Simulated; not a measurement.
# How the conductance of NiSi2/CaF2/NiSi2 changes with thickness, part 4 of 6

Aim: the conductance of NiSi2/CaF2/NiSi2 junctions as the barrier thickens. Both electrodes are NiSi2 fluorite(111); the barrier is CaF2 fluorite(111) (whole trilayers). In the first transport cell, after relaxation, the nearest pair of electrode and barrier is Si–F at 2.84 Å, along the normal, too long for a bond, at the lower face and Si–F at 2.84 Å, along the normal, too long for a bond, at the upper one. A gap without bonds adds to the barrier. All share a net of side 3.84 Å, which strains the lower electrode by +0.0 % and the barrier by -1.4 %, against typed lattice constants near PBE's. The first steps treat the bulk electrodes alone.

PBE DFT, plane waves, PAW files (the session's first sound run).

So far, transmission at the Fermi level (a spin, zone mean): step 4 (the open system: T(E)) 5.1e-7. Also channels of the lower lead: step 4 1.16.

### 5. Conductance on a fine mesh, atomic planes in the barrier 6, gap between the electrodes 10.53 Å

Level of this step: PBE DFT, plane waves, PAW files; ballistic transmission by layer matching between semi-infinite leads.

System of this step: NiSi2/CaF2/NiSi2. The cell holds 56 atoms: 34 Si, 16 Ni, 4 F and 2 Ca. Cell: a = 3.840 Å, b = 3.840 Å, c = 74.807 Å, α = 90.0°, β = 90.0°, γ = 120.0°. Regions: left electrode, 25 atoms (17 Si and 8 Ni); barrier, 6 atoms (4 F and 2 Ca); right electrode, 25 atoms (17 Si and 8 Ni). Vacuum lies along c.

The conductance needs T(E) within ten thermal energies of the Fermi level, on steps under 1.5 kT, and a finer mesh (24×24), since the current can rest on few wavevectors.

input.yaml

```yaml
crystal:
  lattice:
    - [3.84, 0.0, 0.0]
    - [-1.92, 3.3255375505, 0.0]
    - [0.0, 0.0, 74.8074522038]
  atoms:
    - { symbol: Si, position: [0.0, 0.0, 0.0935735651] }
    - { symbol: Si, position: [0.66666667, 0.33333333, 0.1144500584] }
    - { symbol: Ni, position: [0.0, 0.0, 0.1251510594] }
    - { symbol: Si, position: [0.33333333, 0.66666667, 0.1358520604] }
    - { symbol: Si, position: [0.0, 0.0, 0.1567285537] }
    - { symbol: Ni, position: [0.33333333, 0.66666667, 0.1674295547] }
    - { symbol: Si, position: [0.66666667, 0.33333333, 0.1781305557] }
    - { symbol: Si, position: [0.33333333, 0.66666667, 0.199007049] }
    - { symbol: Ni, position: [0.66666667, 0.33333333, 0.20970805] }
    - { symbol: Si, position: [0.0, 0.0, 0.220409051] }
    - { symbol: Si, position: [0.66666667, 0.33333333, 0.2412855443] }
    - { symbol: Ni, position: [0.0, 0.0, 0.2519865453] }
    - { symbol: Si, position: [0.33333333, 0.66666667, 0.2626875463] }
    - { symbol: Si, position: [0.0, 0.0, 0.2835640396] }
    - { symbol: Ni, position: [0.33333333, 0.66666667, 0.2942650406] }
    - { symbol: Si, position: [0.66666667, 0.33333333, 0.3049660416] }
    - { symbol: Si, position: [0.33333333, 0.66666667, 0.3258425349] }
    - { symbol: Ni, position: [0.66666667, 0.33333333, 0.3365435359] }
    - { symbol: Si, position: [0.0, 0.0, 0.3472445369] }
    - { symbol: Si, position: [0.66666667, 0.33333333, 0.3681210302] }
    - { symbol: Ni, position: [0.0, 0.0, 0.3788220312] }
    - { symbol: Si, position: [0.33333333, 0.66666667, 0.3895230322] }
    - { symbol: Si, position: [0.0, 0.0, 0.4103995255] }
    - { symbol: Ni, position: [0.33333333, 0.66666667, 0.4211005265] }
    - { symbol: Si, position: [0.66666667, 0.33333333, 0.429631099] }
    - { symbol: F, position: [0.66666667, 0.33333333, 0.4676351977] }
    - { symbol: Ca, position: [0.0, 0.0, 0.4784645342] }
    - { symbol: F, position: [0.33333333, 0.66666667, 0.4894372121] }
    - { symbol: F, position: [0.0, 0.0, 0.5105623811] }
    - { symbol: Ca, position: [0.33333333, 0.66666667, 0.5215358104] }
    - { symbol: F, position: [0.66666667, 0.33333333, 0.5323644562] }
    - { symbol: Si, position: [0.66666667, 0.33333333, 0.5703688623] }
    - { symbol: Ni, position: [0.0, 0.0, 0.5788994735] }
    - { symbol: Si, position: [0.33333333, 0.66666667, 0.5896004745] }
    - { symbol: Si, position: [0.0, 0.0, 0.6104769678] }
    - { symbol: Ni, position: [0.33333333, 0.66666667, 0.6211779688] }
    - { symbol: Si, position: [0.66666667, 0.33333333, 0.6318789698] }
    - { symbol: Si, position: [0.33333333, 0.66666667, 0.6527554631] }
    - { symbol: Ni, position: [0.66666667, 0.33333333, 0.6634564641] }
    - { symbol: Si, position: [0.0, 0.0, 0.6741574651] }
    - { symbol: Si, position: [0.66666667, 0.33333333, 0.6950339584] }
    - { symbol: Ni, position: [0.0, 0.0, 0.7057349594] }
    - { symbol: Si, position: [0.33333333, 0.66666667, 0.7164359604] }
    - { symbol: Si, position: [0.0, 0.0, 0.7373124537] }
    - { symbol: Ni, position: [0.33333333, 0.66666667, 0.7480134547] }
    - { symbol: Si, position: [0.66666667, 0.33333333, 0.7587144557] }
    - { symbol: Si, position: [0.33333333, 0.66666667, 0.779590949] }
    - { symbol: Ni, position: [0.66666667, 0.33333333, 0.79029195] }
    - { symbol: Si, position: [0.0, 0.0, 0.800992951] }
    - { symbol: Si, position: [0.66666667, 0.33333333, 0.8218694443] }
    - { symbol: Ni, position: [0.0, 0.0, 0.8325704453] }
    - { symbol: Si, position: [0.33333333, 0.66666667, 0.8432714463] }
    - { symbol: Si, position: [0.0, 0.0, 0.8641479396] }
    - { symbol: Ni, position: [0.33333333, 0.66666667, 0.8748489406] }
    - { symbol: Si, position: [0.66666667, 0.33333333, 0.8855499416] }
    - { symbol: Si, position: [0.33333333, 0.66666667, 0.9064264349] }
kpoints:
  mp_grid: { grid: [8, 8, 1] }
scf:
  occupations: { method: fermi_dirac, width: 0.1 }
  max_iter: 150
hamiltonian:
  xc: pbe
output:
  transmission:
    kmesh: [24, 24]
    e_range: [-0.26, 0.27]
    de: 0.0375
    leads: [[10, 13], [42, 45]]
```

The run is started by

```
dft run input.yaml --threads 8 --pin off --max-ram 24576MiB --backend cpu --events-out ev --progress --plain --runs-dir out
```

Numbers of over 12 decimals in the logs are rounded to 6 here.

The program printed:

```text
[...]
Crystal: 56 atoms, lattice volume = 955.296 Å³
Basis set: ecut = 420 eV, 18599 PW (Γ)
Bands: 292, of which v1, the nominal top of the filled ones, is band 236 counted from 1 (235 counted from 0)
Symmetry: 12 space group operations
[...]
k-points: 10 of 64
[...]
SCF iter   1: F=—  HF=-121945.432904 eV  |F-HF|=—  |Δ(HF+E_count)|=         —  Δρ=1.11e-2  dr2=1.01e1  ethr=1.77e-3  ⟨swp⟩=9.4  Hψ=15454  notcnv=0  defer=120
[...]
SCF iter  10: F=-121945.264891 eV  HF=-121945.264891 eV  |F-HF|=2.33e-10  |Δ(HF+E_count)|=   5.57e-8  Δρ=1.40e-6  dr2=2.62e-8  ethr=2.12e-11  ⟨swp⟩=3.1  Hψ=5649  notcnv=0
SCF 1 converged in 10 iterations: F = -121945.264891 eV  dr2 = 2.62e-8
[...]
transmission: 332 of 3294 steps passed
transmission: 664 of 3294 steps passed
[...]
transmission: 3294 of 3294 steps passed
SCF converged after 10 iterations
Free energy (F): -121945.264891 eV
[...]
Internal energy: -121944.763197 eV  (E = F + TS)
E sigma→0 (E₀):  -121945.014044 eV
Entropy (-TS):   -0.501694 eV (-8.959 meV/atom)
Fermi energy:    8.677737 eV
[...]
--- Band table (eV; the first three rows and the last of 10) ---
  k-point 0: bands = [... 232 lower, 9.7212, 9.7233, 9.8442, 9.8442, 9.8442, 9.8442, 10.0171, 10.0201, ... 52 higher]
  k-point 1: bands = [... 232 lower, 9.3559, 9.3562, 9.3827, 9.3827, 9.4763, 9.4782, 9.5249, 9.5257, ... 52 higher]
  k-point 2: bands = [... 232 lower, 8.4069, 8.4072, 8.5921, 8.5921, 8.6878, 8.6878, 8.8003, 8.8008, ... 52 higher]
  k-point 9: bands = [... 232 lower, 7.3597, 7.3597, 7.5289, 7.5290, 8.0872, 8.0872, 8.5932, 8.5954, ... 52 higher]
--- Transmission ---
  basis      : 109 plane waves across, 54 finite elements along
  points     : 61, standing for a mesh of 24 x 24
  filling    : by the input's occupations and mesh, since the crystals that have channels conduct as metals do. If one of these is a semiconductor, that mesh has misplaced its level
[...]
filled         : 13.7 meV under the level at which it is neutral
    channels       : 1.039931e0 a spin
    conductance    : 6.3118e14 S/m² at 300 K; may be off by some 0.0 % by where its bands' edges are placed, 5.6 % from the k-mesh, 0.7 % from the distance to neutral
    slowest decay  : 0.0402 /Å at (0.2083, 0.1667)
[...]
filled         : 13.7 meV under the level at which it is neutral
    channels       : 1.039931e0 a spin
[...]
slowest decay  : 0.0402 /Å at (0.2083, 0.1667)
  junction   : crystal 0 to crystal 1, 20.43 to 54.38 Å
    transmission   : 1.762940e-5 a spin
    conductance    : 1.1175e10 S/m² at 300 K (1.5511e10 on every other point, 1.1171e10 on every other energy)
    error estimate : 0.0 % from the energy spacing and 0.3 % from band edges of the leads and from resonances (wavevectors taken as independent; lower de), 38.9 % from the k-mesh, 207.2 % from the steps of its leads' Hamiltonians or their offsets (lay more layers), 2.3 % from the distance to neutral
    resistance     : 8.9482e1 Ω µm² beyond half of each lead's own
```

Run time: 3.7 min. Hardware: 8 threads of Arm Neoverse V2, shared host; peak memory 11 GiB; 23 min of CPU time.

Numbers from this step:

```yaml
free_energy: -121945.2649 eV
fermi_energy: 8.678 eV
transmission_at_the_fermi_level_a_spin_zone_mean: 1.76e-5
channels_of_the_lower_lead: 1.040
channels_of_the_upper_lead: 1.040
potential_step_in_the_lower_lead: 12.1 meV
ballistic_conductance_of_the_lower_lead: 6.31e14 S/m²
potential_step_in_the_upper_lead: 12.1 meV
ballistic_conductance_of_the_upper_lead: 6.31e14 S/m²
junction_conductance: 1.12e10 S/m²
error_estimates_by_source_in_the_log_s_order: 0, 0.3, 38.9, 207.2, 2.3 %
resistance_area_product_beyond_the_leads: 89.48 Ω um²
```

One spin. The transmission, zone mean by energy, zero at the Fermi level:

```
energy (eV)  transmission, zone mean
     -0.260                   1.1e-5
     -0.223                   1.1e-5
     -0.185                   1.1e-5
     -0.147                   1.2e-5
     -0.110                   1.3e-5
     -0.072                   1.4e-5
     -0.035                   1.9e-5
      0.003                   1.8e-5
      0.040                   1.7e-5
      0.077                   1.8e-5
      0.115                   2.7e-5
      0.152                   1.1e-4
      0.190                   1.9e-4
      0.228                   6.3e-5
      0.265                   7.3e-5
```

One spin. Table of open channels, zone mean, lower lead = upper lead by energy, zero at the Fermi level:

```
energy (eV)  open channels, zone mean, lower lead = upper lead
     -0.260                                              0.842
     -0.223                                              0.852
     -0.185                                              0.915
     -0.147                                              0.967
     -0.110                                               1.01
     -0.072                                               1.01
     -0.035                                               1.01
      0.003                                               1.04
      0.040                                               1.06
      0.077                                               1.08
      0.115                                               1.15
      0.152                                               1.15
      0.190                                               1.19
      0.228                                               1.28
      0.265                                               1.30
```

Transmission over k1 and k2. At 0.0025 eV from the Fermi level; zeros and values more than six decades under the largest are shown at that floor.

log10 of the mean of each cell; the least values stand at a floor. Values, 12 rows by 16 columns:
```
-6.7 -6.1 -5.9 -6.2 -9.6 -9.6 -6.1 -5.9 -6.2 -6.7 -7.2 -7.7 -9.6 -9.6 -7.3 -7.3
-6.4 -5.9 -5.4 -5.3 -5.7 -5.9 -5.7 -5.4 -5.4 -5.8 -6.5 -7.5 -9.6 -9.6 -9.6 -7.4
-9.6 -6.6 -5.6 -5.0 -4.8 -4.9 -4.8 -4.8 -4.8 -5.3 -6.4 -9.6 -9.6 -9.6 -9.6 -9.6
-7.5 -9.6 -6.1 -5.1 -4.4 -4.0 -4.1 -3.9 -4.2 -4.5 -5.4 -6.3 -9.6 -7.5 -7.4 -7.4
-6.4 -6.0 -5.7 -5.1 -4.8 -3.9 -3.9 -4.0 -4.0 -3.9 -4.8 -5.1 -5.7 -5.9 -6.4 -7.1
-6.8 -5.9 -5.3 -5.0 -4.4 -4.1 -3.9 -4.5 -4.8 -4.0 -4.0 -4.3 -4.8 -5.2 -5.7 -6.4
-6.9 -6.6 -5.8 -5.4 -5.0 -4.3 -4.0 -3.9 -4.3 -4.1 -3.8 -4.0 -4.8 -5.1 -5.6 -6.0
-6.8 -7.3 -6.6 -6.4 -6.3 -5.4 -4.8 -4.1 -4.0 -3.8 -4.0 -4.1 -4.8 -5.3 -6.6 -6.5
-9.6 -9.6 -9.6 -9.6 -9.6 -9.6 -5.5 -4.9 -4.3 -4.5 -4.4 -4.3 -4.8 -5.2 -6.8 -9.6
-7.5 -9.6 -9.6 -9.6 -9.6 -7.5 -6.0 -5.4 -5.0 -5.1 -5.2 -5.2 -5.1 -5.1 -5.6 -6.2
-6.7 -7.5 -9.6 -9.6 -9.6 -7.4 -6.6 -6.0 -5.6 -5.7 -6.4 -9.6 -6.2 -5.7 -5.7 -6.0
-7.2 -7.0 -6.8 -7.8 -9.6 -7.2 -6.8 -7.0 -6.7 -6.4 -6.5 -7.8 -9.6 -6.6 -6.3 -6.6
```
Columns: k1 (b1) from -0.5 to 0.458; rows upwards: k2 (b2) from -0.5 to 0.458.

G = 1.1e10 S/m² (1/G = 89.5 Ω µm²). The largest error estimate is 207 %, from the leads' potential steps. In the worse lead the potential repeats within 12 meV, which the program lets pass, though it still puts 207 % of error on the junction's conductance through them. By hand, Landauer's formula with T at one energy: G = (e²/h) ΣT / A = 3.874e-5 S × 3.5e-5 / 12.77 Å² = 1.1e10 S/m², with T summed over both spins. The printed value averages T over the Fermi window and is 1.0 times this.

[end of part 4 of 6]

[Logs are printed without paths, hosts, clocks, repeated set-up lines and the standing remarks that a program may print on its own settings, such as how far it seeks lower states.]

[Hosts, paths, dates, database ids (printed as entryN), source tags and the programs' standing remarks are cut or masked in the printed files.]
